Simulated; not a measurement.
# The 2H-MoSe2 bilayer (2H stacking) under a gate, part 4 of 4

Wanted: Fermi level and gate voltage of the 2H-MoSe2 bilayer (2H stacking) as it is charged.

Plane-wave DFT, LDA, built-in PAW (the session's first sound run).

So far. Step 9 (Gated layer, added electrons -10×10¹³ per cm²): Against the uncharged case this takes -9.81 V.

### 13. A changed input: basis.xc_grid = 1

A run with a changed input: it repeats the earlier run at 1 × 10¹³ added electrons per cm² with basis.xc_grid to 1.

input.yaml reads:

```yaml
crystal:
  lattice:
    - [3.2462035272, 0.0, 0.0]
    - [-1.6231017636, 2.8112947204, 0.0]
    - [0.0, 0.0, 49.8720709938]
  atoms:
    - { symbol: Se, position: [0.3333333333, 0.6666666667, 0.4030311876] }
    - { symbol: Mo, position: [0.0, 0.0, 0.4362094431] }
    - { symbol: Se, position: [0.3333333333, 0.6666666667, 0.4694693801] }
    - { symbol: Se, position: [0.0, 0.0, 0.5305306199] }
    - { symbol: Mo, position: [0.3333333333, 0.6666666667, 0.5637905569] }
    - { symbol: Se, position: [0.0, 0.0, 0.5969688124] }
  periodic: [true, true, false]
  symmetry: { detect: true }
total_charge: -0.009126
kpoints:
  mp_grid: { grid: [48, 48, 1] }
hamiltonian:
  xc: lda
scf:
  occupations: { method: fermi_dirac, width: 0.02585 }
  convergence: { dr2_threshold: 1.0e-10 }
output:
  forces: true
  eigenvalues: true
  write_potential: true
  write_density: true
  volumetric_format: npy
external_charges:
  - { charge: 0, barrier: 10, axis: 3, height: 34.272, sigma: 0.25 }
  - { charge: 0.009126, axis: 3, height: 35.772, sigma: 0.5 }
basis:
  xc_grid: 1
```

Command:

```
$ dft run input.yaml --threads 4 --pin off --max-ram 12288MiB --backend cpu --events-out ev --progress --plain --runs-dir out
```

Numbers of over 12 decimals in the logs are rounded to 6 here.

Output:

```text
[...]
Crystal: 6 atoms, lattice volume = 455.134 Å³
Basis set: ecut = 420 eV, 9083 PW (Γ)
Bands: 56, of which v1, the nominal top of the filled ones, is band 46 counted from 1 (45 counted from 0)
Symmetry: 6 space group operations
k-points: 217 of 2304 (time reversal used)
[...]
SCF iter   1: F=—  HF=-31225.170319 eV  |F-HF|=—  |Δ(HF+E_count)|=         —  Δρ=3.61e-2  dr2=8.23e0  ethr=3.10e-3  ⟨swp⟩=19.4  Hψ=82125  notcnv=0
[...]
SCF iter  17: F=-31223.034488 eV  HF=-31223.034488 eV  |F-HF|=0.00e0  |Δ(HF+E_count)|=  9.75e-10  Δρ=4.36e-8  dr2=2.09e-11  ethr=1.00e-12  ⟨swp⟩=26.4  Hψ=94211  notcnv=0
SCF 1 converged in 17 iterations: F = -31223.034488 eV  dr2 = 2.09e-11
[...]
SCF converged after 17 iterations
Free energy (F): -31223.034488 eV
[...]
Internal energy: -31223.033681 eV  (E = F + TS)
E sigma→0 (E₀):  -31223.034085 eV
Entropy (-TS):   -0.000807 eV (-0.134 meV/atom)
Fermi energy:    -3.804387 eV
[...]
--- Forces (eV/Å), atoms and charges each counted from 1 ---
  atom   1  Se     0.00000000    -0.00000000    -0.00243743
  atom   2  Mo    -0.00000000     0.00000000     0.00020856
  atom   3  Se    -0.00000000    -0.00000000     0.00378584
  atom   4  Se     0.00000000     0.00000000    -0.01570314
  atom   5  Mo     0.00000000    -0.00000000     0.02056039
  atom   6  Se     0.00000000     0.00000000    -0.00603703
  external charge   1     0.00000000     0.00000000     0.00045091
  external charge   2     0.00000000     0.00000000    -0.00082563
  max |Σ_I F_I| component, the external charges' with the atoms': 2.47e-6 eV/Å
--- Band table (eV; the first three rows and the last of 217) ---
  k-point 0: bands = [... 42 lower, -6.2096, -6.2096, -5.6773, -4.8599, -2.1287, -2.1287, -2.0528, -2.0528, ... 6 higher]
  k-point 1: bands = [... 42 lower, -6.2207, -6.1867, -5.6756, -4.8654, -2.1497, -2.1203, -2.0754, -2.0427, ... 6 higher]
  k-point 2: bands = [... 42 lower, -6.2257, -6.1126, -5.6709, -4.8828, -2.2087, -2.1389, -2.0972, -2.0146, ... 6 higher]
  k-point 216: bands = [... 42 lower, -7.2878, -7.2361, -5.2148, -5.0722, -3.5262, -3.4670, -2.8872, -2.2679, ... 6 higher]
```

Run time: 5.2 min. Hardware: 4 threads of Arm Neoverse V1, shared host; peak memory 3.3 GiB; 21 min of CPU time.

Numbers from this step:

```
energy at zero smearing                                                             : -31223.0341 eV
potential beyond the upper barrier and gate, less the barrier, from the Fermi level : 3.334 eV
```

```csv
quantity,this run,earlier run,difference
"potential beyond the upper barrier and gate, less the barrier, from the Fermi level (eV)",3.334,3.334,0
```

Nothing in the table moves by 0.01 in its unit.

### 14. Varying the input

This step: plane-wave DFT, LDA, built-in PAW, but for the change named below.

Another changed input: it repeats the earlier run at 1 × 10¹³ added electrons per cm² with scf.occupations.method from fermi_dirac to gaussian, scf.occupations.width from 0.02585 to 0.1 and hamiltonian.xc from lda to pbesol.

Edit input.yaml of step 13 so:

```diff
@@ -18,5 +18,5 @@
 hamiltonian:
-  xc: lda
+  xc: pbesol
 scf:
-  occupations: { method: fermi_dirac, width: 0.02585 }
+  occupations: { method: gaussian, width: 0.1 }
   convergence: { dr2_threshold: 1.0e-10 }
@@ -31,3 +31 @@
   - { charge: 0.009126, axis: 3, height: 35.772, sigma: 0.5 }
-basis:
-  xc_grid: 1
```

Output:

```text
[...]
Crystal: 6 atoms, lattice volume = 455.134 Å³
Basis set: ecut = 420 eV, 9083 PW (Γ), exchange–correlation on 48×48×720 points (8 copies of the dense FFT grid, shifted against one another)
Bands: 56, of which v1, the nominal top of the filled ones, is band 46 counted from 1 (45 counted from 0)
Symmetry: 6 space group operations
k-points: 217 of 2304 (time reversal used)
[...]
SCF iter   1: F=—  HF=-31498.040770 eV  |F-HF|=—  |Δ(HF+E_count)|=         —  Δρ=3.54e-2  dr2=7.87e0  ethr=3.10e-3  ⟨swp⟩=17.6  Hψ=80276  notcnv=0
[...]
SCF iter  18: F=-31496.046326 eV  HF=-31496.046326 eV  |F-HF|=1.75e-10  |Δ(HF+E_count)|=  1.53e-10  Δρ=1.66e-8  dr2=3.88e-12  ethr=1.00e-12  ⟨swp⟩=26.2  Hψ=94212  notcnv=0
SCF 1 converged in 18 iterations: F = -31496.046326 eV  dr2 = 3.88e-12
[...]
SCF converged after 18 iterations
Free energy (F): -31496.046326 eV
[...]
Internal energy: -31496.045111 eV  (E = F + TS)
E sigma→0 (E₀):  -31496.045718 eV
Entropy (-TS):   -0.001215 eV (-0.203 meV/atom)
Fermi energy:    -3.618566 eV
[...]
--- Forces (eV/Å), atoms and charges each counted from 1 ---
  atom   1  Se    -0.00000000    -0.00000000    -0.27619322
  atom   2  Mo    -0.00000000     0.00000000    -0.00153553
  atom   3  Se     0.00000000    -0.00000000     0.20670396
  atom   4  Se    -0.00000000     0.00000000    -0.21872989
  atom   5  Mo     0.00000000    -0.00000000     0.02249820
  atom   6  Se     0.00000000     0.00000000     0.26761743
  external charge   1     0.00000000     0.00000000     0.00046381
  external charge   2     0.00000000     0.00000000    -0.00082563
  max |Σ_I F_I| component, the external charges' with the atoms': 8.77e-7 eV/Å
--- Band table (eV; the first three rows and the last of 217) ---
  k-point 0: bands = [... 42 lower, -6.0033, -6.0033, -5.4718, -4.6571, -1.9094, -1.9094, -1.8336, -1.8336, ... 6 higher]
  k-point 1: bands = [... 42 lower, -6.0144, -5.9806, -5.4701, -4.6626, -1.9304, -1.9008, -1.8561, -1.8234, ... 6 higher]
  k-point 2: bands = [... 42 lower, -6.0202, -5.9070, -5.4657, -4.6800, -1.9894, -1.9193, -1.8772, -1.7949, ... 6 higher]
  k-point 216: bands = [... 42 lower, -7.0935, -7.0415, -5.0049, -4.8613, -3.3120, -3.2525, -2.6731, -2.0542, ... 6 higher]
```

Wall time 5.4 min (4 threads); peak memory 3.4 GiB.

Numbers from this step:

```
energy at zero smearing                                                             : -31496.0457 eV
potential beyond the upper barrier and gate, less the barrier, from the Fermi level : 3.147 eV
```

Force by atom:

```csv
atom,x (eV/Å),y (eV/Å),z (eV/Å),size
Se1,0.000,0.000,-0.276,0.276
Mo2,0.000,0.000,-0.002,0.002
Se3,0.000,0.000,0.207,0.207
Se4,0.000,0.000,-0.219,0.219
Mo5,0.000,0.000,0.022,0.022
Se6,0.000,0.000,0.268,0.268
```

```csv
quantity,this run,earlier run,difference
"potential beyond the upper barrier and gate, less the barrier, from the Fermi level (eV)",3.147,3.334,-0.19
```

It moves by -0.187 eV.

### 15. Results

```
gap with uncharged gates                      : 1.10 eV
gate voltage at 10×10¹³ holes per cm²         : -9.81 V
gate voltage at 10×10¹³ electrons per cm²     : +9.05 V
total capacitance near 6.5×10¹³ holes per cm² : 1.73 µF/cm²
```

**Reading.** Putting 10×10¹³ holes per cm² on the layer takes -9.81 V on the gate; how far the Fermi level moves against the bands is taken for single layers without spin and with an even electron count alone. Between the first holes and the first electrons the voltage runs over 2.88 V: the drop across the plates for that charge, plus the way of the Fermi level through the region of the 1.10 eV gap. The zero of the voltage lies where the smearing puts the uncharged Fermi level. Plates 6 Å apart would give 1.48 µF/cm² in vacuum; the computed total runs from 1.1 to 1.93 µF/cm². A value over that of the plates means that the screening charge has its centre outside the outer atoms; a low density of states works the other way. Few carriers sample few k-points, so the slopes at the lowest densities depend on the mesh and on the temperature. The gates are charged sheets behind model barriers, not atoms. Spin-orbit coupling is left out, which matters for the bands of elements this heavy.

[Logs are printed without paths, hosts, clocks, repeated set-up lines and the standing remarks that a program may print on its own settings, such as how far it seeks lower states.]

[Hosts, paths, dates, database ids (printed as entryN), source tags and the programs' standing remarks are cut or masked in the printed files.]

[Maps of the electrostatic potential energy from the program leave out the sawtooth potential of an applied field or a dipole correction, so their vacuum need not be flat; planar profiles and work functions include it.]
